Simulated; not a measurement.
**Quasiparticle gap of GeSe (puckered layers in the stacking of the orthorhombic crystal)**

Aim: the quasiparticle gap of GeSe (puckered layers in the stacking of the orthorhombic crystal), starting from PBE.

Program: an electronic-structure code. Level of theory: PBE, then G0W0 on it, plane waves, PAW. Results are calculated unless marked as measured.

### Step 1. Starting point

The cell holds 8 atoms: 4 Ge and 4 Se. Its edges and angles: a = 4.390 Å, b = 3.830 Å, c = 43.600 Å, α = 90.0°, β = 90.0°, γ = 90.0°. Regions: layer 1, 4 atoms (2 Ge and 2 Se); layer 2, 4 atoms (2 Ge and 2 Se). Vacuum lies along c.

The start is a generated structure, not a measured one. At the settings of the band run the largest force is still 0.05 eV/Å. The default PAW set here is soft_2. Its files were made with PBE. The Coulomb interaction is cut off across the vacuum.

### Step 2. Relaxing the structure

The structure is relaxed first.

This step: DFT, PBE-D3(BJ), plane waves, PAW.

input.yaml

```yaml
crystal:
  lattice:
    - [4.39, 0.0, 0.0]
    - [0.0, 3.83, 0.0]
    - [0.0, 0.0, 43.6]
  atoms:
    - { symbol: Ge, position: [0.11, 0.25, 0.4058584862] }
    - { symbol: Ge, position: [0.61, 0.75, 0.4699442661] }
    - { symbol: Se, position: [0.498, 0.75, 0.4123167431] }
    - { symbol: Se, position: [0.998, 0.25, 0.4634860092] }
    - { symbol: Ge, position: [0.89, 0.75, 0.5941415138] }
    - { symbol: Ge, position: [0.39, 0.25, 0.5300557339] }
    - { symbol: Se, position: [0.502, 0.25, 0.5876832569] }
    - { symbol: Se, position: [0.002, 0.75, 0.5365139908] }
  periodic: [true, true, false]
kpoints:
  mp_grid: { grid: [6, 6, 1] }
hamiltonian:
  xc: pbe
  dispersion: d3bj
scf:
  occupations: { method: fermi_dirac, width: 0.02 }
relax:
  f_tol: 0.01
  max_steps: 100
  cell: {}
```

Started as:

```sh
$ dft run input.yaml --threads 3 --pin off --max-ram 92160MiB --backend cuda --events-out ev --progress --plain --runs-dir out --devices 1 --max-vram 13GiB
```

Numbers of over 12 decimals in the logs are rounded to 6 here.

Log:

```text
GPUs: using 1 of 1 available (devices: 1).
Engine: dft, x86_64-unknown-linux-gnu
Pseudopotentials: kind: paw
Pseudopotential: Ge, paw, valence charge 14, recommended cutoff 420 eV (normal), Ge.paw
Pseudopotential: Se, paw, valence charge 16, recommended cutoff 420 eV (normal), Se.paw
Functional definition: PBE
  parameter kappa = 0.804
  parameter beta = 0.066725
  exchange = pbe_x(kappa = kappa, mu = beta*pi^2/3)
  correlation = pbe_c(beta = beta)
device memory: the entry about to start is reckoned to put 5.6 GiB on a device that reports 35.4 GiB free (of which the cap on the GPU budget leaves the run 13.0 GiB)
GPU FFT provider: cuFFT
GPU libraries: cuBLAS 13.8.2, cuFFT 12.4.0, cuSOLVER 12.3.4
Crystal: 8 atoms, lattice volume = 733.077 Å³
Basis set: ecut = 420 eV, 14403 PW (Γ), exchange–correlation on 60×54×600 points (8 copies of the dense FFT grid, shifted against one another)
Bands: 72, of which v1, the nominal top of the filled ones, is band 60 counted from 1 (59 counted from 0)
Symmetry: 4 space group operations
Space group: P21/m (ITA 11), of the structure as read, at distance tolerance 9.0e-5 Å
k-points: 16 of 36
Non-local potential: Ge, projectors of the file, l = 0: 2, l = 1: 2, l = 2: 3, l = 3: 1
Non-local potential: Se, projectors of the file, l = 0: 2, l = 1: 2, l = 2: 3, l = 3: 1
PAW form: soft (Blöchl's): semilocal exchange-correlation on the pseudo side does not see the compensation charge
PAW one-centre angular grid: Ge, 590 points (default); XC on 64 Gauss nodes
PAW one-centre angular grid: Se, 590 points (default); XC on 64 Gauss nodes
Initial density: superposition of atomic densities (neutral atoms: chi_scale 0, normalization atom), corrected by the library's trained network
Initial wavefunctions: pseudopotential atomic-orbital guess
GPU buffer pool allocated for 243000 grid points (all kernels)
GPU transforms: local potential and band sums: pruned to the plane-wave sphere, on 30×25×300
Functional: x = pbe(κ = 0.804, μ = 0.219515), c = pbe(β = 0.066725)
SCF iter   1: F=—  HF=-39060.222766 eV  |F-HF|=—  |Δ(HF+E_count)|=         —  Δρ=9.59e-4  dr2=2.68e-2  ethr=1.77e-3  ⟨swp⟩=9.8  Hψ=5164  notcnv=0  defer=5
preconditioner: auto → Resta (q_TF=auto, 2.018 Å⁻¹)  ε∞=1.9  [insulator: Δε(μ)=1.002 eV  Ē_g=9.092 eV  σ=0.020 eV  W_gap=1.00  n_scr=100 (ndim 8)  ℏωp=8.7 eV  f_vac=0.729  D(μ)=0.00/eV (n_scr^D=0)  ε∞_Penn≈1.9  vacuum switching on, ρ_ref=6.0e-3 e/Å³]
SCF iter   2: F=—  HF=-39060.218167 eV  |F-HF|=—  |Δ(HF+E_count)|=   4.60e-3  Δρ=6.97e-4  dr2=4.10e-2  ethr=2.23e-5  ⟨swp⟩=4.9  Hψ=3079  notcnv=0  defer=85
SCF iter   3: F=—  HF=-39060.214036 eV  |F-HF|=—  |Δ(HF+E_count)|=   4.13e-3  Δρ=3.24e-4  dr2=1.77e-3  ethr=2.23e-5  ⟨swp⟩=2.8  Hψ=1371  notcnv=0  defer=85
SCF iter   4: F=—  HF=-39060.214371 eV  |F-HF|=—  |Δ(HF+E_count)|=   3.35e-4  Δρ=1.09e-4  dr2=1.23e-4  ethr=1.47e-6  ⟨swp⟩=3.2  Hψ=1529  notcnv=0  defer=85
SCF iter   5: F=—  HF=-39060.214398 eV  |F-HF|=—  |Δ(HF+E_count)|=   2.70e-5  Δρ=3.31e-5  dr2=1.10e-5  ethr=1.03e-7  ⟨swp⟩=3.0  Hψ=1726  notcnv=0  defer=85
SCF iter   6: F=—  HF=-39060.214521 eV  |F-HF|=—  |Δ(HF+E_count)|=   1.23e-4  Δρ=1.09e-5  dr2=1.19e-6  ethr=9.16e-9  ⟨swp⟩=2.8  Hψ=2088  notcnv=0  defer=85
SCF iter   7: F=—  HF=-39060.214522 eV  |F-HF|=—  |Δ(HF+E_count)|=   8.15e-7  Δρ=4.44e-6  dr2=1.35e-7  ethr=9.88e-10  ⟨swp⟩=3.0  Hψ=2181  notcnv=0  defer=85
SCF iter   8: F=-39060.214522 eV  HF=-39060.214522 eV  |F-HF|=4.18e-8  |Δ(HF+E_count)|=   4.76e-7  Δρ=1.38e-6  dr2=1.61e-8  ethr=8.33e-11  ⟨swp⟩=5.9  Hψ=4101  notcnv=0
WARN: dispersion: an atom stands within reach of a switch of its C6 between two reference coordination numbers of its element: through that C6 alone, e_disp changes by 0.025 eV or more while the distances to its neighbours run over a stretch of 0.05 Å that contains this geometry (sites counted from 0 in the run's list of atoms or, in a supercell that it derives, in that cell's: here a list of 8) — site 1 (Ge): coordination number 3.382 (about 3.16 to 3.60 with every neighbour 0.05 Å farther or nearer), switch near 3.408 between the references 2.919 (weight 0.55) and 3.897 (weight 0.45), e_disp changing by some 0.03 eV; [rest of the remark cut]
SCF 1 converged in 8 iterations: F = -39060.214522 eV  dr2 = 1.61e-8
  greatest PAW one-centre occupation: 1.000 electrons in one spin orbital (limit 2), on the Se atom at site 7 (counted from 0), in its partial waves of l = 2
relax step   1: F+E_penalty+E_count = -39060.21452219 eV  Δ(F+E_penalty+E_count) = +0.000e0 eV  max|allowed force component| = 2.632e-1 eV/Å  Δτ_max = 0.0000 Å  P = +2.030 N/m  Ω = 733.077 Å³  fix = [c, alpha, beta]  reactions: c +0.000 N/m; beta +0.000 N/m/rad  (8 SCF iters, dr2 threshold 1.00e-7 eV, accepted)
[... from here on, the SCF cycles and remarks between the steps are left out ...]
relax step   2: F+E_penalty+E_count = -39060.22994067 eV  Δ(F+E_penalty+E_count) = -1.542e-2 eV  max|allowed force component| = 1.584e-1 eV/Å  Δτ_max = 0.1920 Å  P = -0.722 N/m  Ω = 752.706 Å³  energy of the carried Pulay correction = -5.880e-4 eV  fix = [c, alpha, beta]  reactions: c -0.000 N/m; beta -0.000 N/m/rad  (7 SCF iters, dr2 threshold 8.00e-7 eV, accepted)
[...]
relax step   5: F+E_penalty+E_count = -39060.27931611 eV  Δ(F+E_penalty+E_count) = -1.150e-2 eV  max|allowed force component| = 5.187e-2 eV/Å  Δτ_max = 0.0971 Å  P = +0.236 N/m  Ω = 739.390 Å³  energy of the carried Pulay correction = -1.908e-4 eV  fix = [c, alpha, beta]  reactions: c +0.000 N/m; beta +0.000 N/m/rad  (7 SCF iters, dr2 threshold 3.64e-7 eV, accepted)
relax step   6: F+E_penalty+E_count = -39060.27432818 eV  Δ(F+E_penalty+E_count) = +4.988e-3 eV  max|allowed force component| = 9.065e-2 eV/Å  Δτ_max = 0.0235 Å  P = -0.664 N/m  Ω = 746.946 Å³  energy of the carried Pulay correction = -4.171e-4 eV  fix = [c, alpha, beta]  (6 SCF iters, dr2 threshold 1.68e-7 eV, rejected (line search))
relax step   7: F+E_penalty+E_count = -39060.28169240 eV  Δ(F+E_penalty+E_count) = -2.376e-3 eV  max|allowed force component| = 1.115e-2 eV/Å  Δτ_max = 0.0269 Å  P = +0.004 N/m  Ω = 740.773 Å³  energy of the carried Pulay correction = -2.324e-4 eV  fix = [c, alpha, beta]  reactions: c -0.000 N/m; beta -0.000 N/m/rad  (10 SCF iters, accepted)
relax step   8: F+E_penalty+E_count = -39060.28177049 eV  Δ(F+E_penalty+E_count) = -7.809e-5 eV  max|allowed force component| = 4.250e-3 eV/Å  Δτ_max = 0.0054 Å  P = -0.007 N/m  Ω = 740.691 Å³  energy of the carried Pulay correction = -2.299e-4 eV  fix = [c, alpha, beta]  reactions: c -0.000 N/m; beta -0.000 N/m/rad  (6 SCF iters, dr2 threshold 7.77e-9 eV, accepted)
relax step   9: F+E_penalty+E_count = -39060.28198945 eV  Δ(F+E_penalty+E_count) = -2.190e-4 eV  max|allowed force component| = 4.253e-3 eV/Å  Δτ_max = 0.0000 Å  P = -0.007 N/m  Ω = 740.691 Å³  fix = [c, alpha, beta]  reactions: c -0.000 N/m; beta -0.000 N/m/rad  stress off target by 2.02e-2 N/m on what of the cell is left free  SCF on the basis re-selected at this cell (its energy is not comparable with the rows above)  (11 SCF iters)
basis re-selected at this cell: Δ(F+E_penalty+E_count) = -2.190e-4 eV, ΔP = -0.000 N/m vs the last step (what re-selecting the basis moved, of the pressure what is left beyond the Pulay correction that the steps carried, after the strain that the cell walked since its last selection, with what the two solves' SCF thresholds leave and, on support functions, any second-order correction that the steps lacked; it is no m [...]
dispersion: the relaxed geometry stands within reach of a switch of an atom's C6, across which e_disp changes (each atom's share, over what another start of this relaxation can change, by strains that relax.cell.fix and crystal.periodic leave, which move a neighbour at the mean distance by 0.05 Å at the most, and each atom moved with its periodic images by 0.025 Å at the most, and none along a coordinate that relax.c [...]
SCF converged after 11 iterations
an eigenvalue changed by more than its tolerance at an iteration that met the thresholds in force, so the SCF went on 2 times, its first undamped step at iteration 9: the last check found none over its tolerance
Free energy (F): -39060.281989 eV
Harris-Foulkes:  -39060.281989 eV  (|F-HF|=1.16e-10)
Internal energy: -39060.281989 eV  (E = F + TS)
E sigma→0 (E₀):  -39060.281989 eV
Fermi energy:    -4.057400 eV
--- Per-component energies (eV) ---
  E_band       = -3657.289618
  E_kinetic    = 909.267565
  E_local      = -584546.299305  (includes V_loc(G=0)·N_el)
  E_nonlocal   = -726.329598
  E_hartree    = 290846.081349
  E_xc         = -716.849150
  E_vxc        = -647.014342  (∫ρ·V_xc dr)
  E_paw        = -15704.627969  (= ΣΔE_a)
  E_vpaw       = -339.074991  (= ΣTr[D̂ρ^β])
  E_aug_tail   = -0.001190  (compensation charges beyond the density's cutoff)
  E_ewald      = 270880.826899
  E_disp       = -2.350591  (pairwise vdW)
  E_smearing   = -0.000000  (= −TS)
  E_closure    = 0.000000  (closes the sum)
  Σ components = -39060.281989   (vs F -39060.281989, Δ=0.00e0)
--- Forces (eV/Å), atoms counted from 1 ---
  atom   1  Ge    -0.00015070     0.00000000     0.00256895
  atom   2  Ge     0.00039970     0.00000000     0.00192403
  atom   3  Se    -0.00106044     0.00000000    -0.00078144
  atom   4  Se     0.00147825     0.00000000    -0.00425321
  atom   5  Ge     0.00015070     0.00000000    -0.00256895
  atom   6  Ge    -0.00039970     0.00000000    -0.00192403
  atom   7  Se     0.00106044     0.00000000     0.00078144
  atom   8  Se    -0.00147825     0.00000000     0.00425321
  max |Σ_I F_I| component: 6.51e-19 eV/Å
--- 2D stress c σ (N/m, compression-positive) ---
       -0.020239       0.000000       0.000000
        0.000000       0.005879       0.000000
        0.000000       0.000000      -0.000000
  P = ½ c Tr σ = -0.0072 N/m
--- Band table (eV; the first three rows and the last of 16) ---
  k-point 0: bands = [... 56 lower, -6.3579, -6.1971, -5.2638, -4.9451, -3.4386, -2.1019, -1.9313 (-1.9313°), -1.8560 (-1.8560°), ... 8 higher]
  k-point 1: bands = [... 56 lower, -6.1101, -5.8651, -5.2494, -5.1216, -3.3076, -2.2116, -1.8541, -1.7679, ... 8 higher]
  k-point 2: bands = [... 56 lower, -5.8831, -5.7611, -5.3702, -5.2666, -3.4419, -3.1991, -2.8071, -2.5934, ... 8 higher]
  k-point 15: bands = [... 56 lower, -6.4312, -6.4312, -6.1648, -6.1648, -1.6173, -1.6173, -1.4827, -1.4827, ... 8 higher]
  ° read free of the cell's end (the report's vacuum.weakly_bound_levels)
--- Relaxed structure (8 steps of the walk, 7 accepted, 1 SCFs on fresh bases) ---
  F+E_penalty+E_count = -39060.28198945 eV   max|allowed force component| = 4.253e-3 eV/Å   (the final SCF, on the basis selected at the relaxed cell)
  cell:  # Å, volume = 740.6911 Å³
    - [4.332893, 0, 0]
    - [0, 3.920782, 0]
    - [0, 0, 43.6]
  atoms:
    - { symbol: Ge, position: [0.098538, 0.250000, 0.407094] }
    - { symbol: Ge, position: [0.602025, 0.750000, 0.466745] }
    - { symbol: Se, position: [0.501842, 0.750000, 0.408640] }
    - { symbol: Se, position: [1.003333, 0.250000, 0.464466] }
    - { symbol: Ge, position: [0.901462, 0.750000, 0.592906] }
    - { symbol: Ge, position: [0.397975, 0.250000, 0.533255] }
    - { symbol: Se, position: [0.498158, 0.250000, 0.591360] }
    - { symbol: Se, position: [-0.00333321, 0.750000, 0.535534] }
```

The job ended after 45 s (1 × NVIDIA H100 80GB HBM3 (shared by 6 runs) with 3 threads of AMD EPYC 7R13 (Zen 3), shared host; peak memory 1.2 GiB; 99 s of CPU time).

Step by step:

| step | energy less that of the first step (eV) | largest force component (eV/Å) | volume (Å³) |
| --- | --- | --- | --- |
| 1 | 0.0000 | 0.2632 | 733.08 |
| 2 | -0.0154 | 0.1584 | 752.71 |
| 3 | -0.0486 | 0.0946 | 748.88 |
| 4 | -0.0533 | 0.0763 | 747.02 |
| 5 | -0.0648 | 0.0519 | 739.39 |
| 6 | -0.0598 | 0.0907 | 746.95 |
| 7 | -0.0672 | 0.0112 | 740.77 |
| 8 | -0.0672 | 0.0043 | 740.69 |
| 9* | -0.0675 | 0.0043 | 740.69 |

Relaxation steps marked * repeat the geometry before them on a plane-wave basis chosen anew for their cell, so energy and pressure can jump there. Relaxation step 6 was tried and not accepted.

Forces are held to the 4 operations that the run works with; a distortion that breaks them can't arise in this run.

| cell as run | before | after | change |
| --- | --- | --- | --- |
| a (Å) | 4.390 | 4.333 | -1.3 % |
| b (Å) | 3.830 | 3.921 | +2.4 % |

The atoms that moved most (Å, along periodic axes as changes of fractional coordinates times the final cell, across vacuum about the mean position):

| atom | dx | dy | dz | length |
| --- | --- | --- | --- | --- |
| Se7 | -0.017 | 0.000 | 0.160 | 0.161 |
| Se3 | 0.017 | 0.000 | -0.160 | 0.161 |
| Ge6 | 0.035 | 0.000 | 0.139 | 0.144 |
| Ge2 | -0.035 | 0.000 | -0.139 | 0.144 |
| Ge5 | 0.050 | 0.000 | -0.054 | 0.073 |
| Ge1 | -0.050 | 0.000 | 0.054 | 0.073 |
| Se8 | -0.023 | 0.000 | -0.043 | 0.049 |
| Se4 | 0.023 | 0.000 | 0.043 | 0.049 |

The program's warnings for this run: band table not solved further; dispersion switch in reach; relaxed geometry near dispersion switch.

(Continued in part 2 of 3.)

[Paths, hosts, dates, memory and timing lines, banners, echoed tables and standing remarks are left out of the program output.]

[Logs are printed without paths, hosts, clocks, repeated set-up lines and the standing remarks that a program may print on its own settings, such as how far it seeks lower states.]

[Runs of the session that timed out or met a known fault of the program may be left out.]

[Cells called generated may have been cut or substituted from an entry of the Crystallography Open Database or the Materials Project.]

[Hosts, paths, dates, database ids (printed as entryN), source tags and the programs' standing remarks are cut or masked in the printed files.]
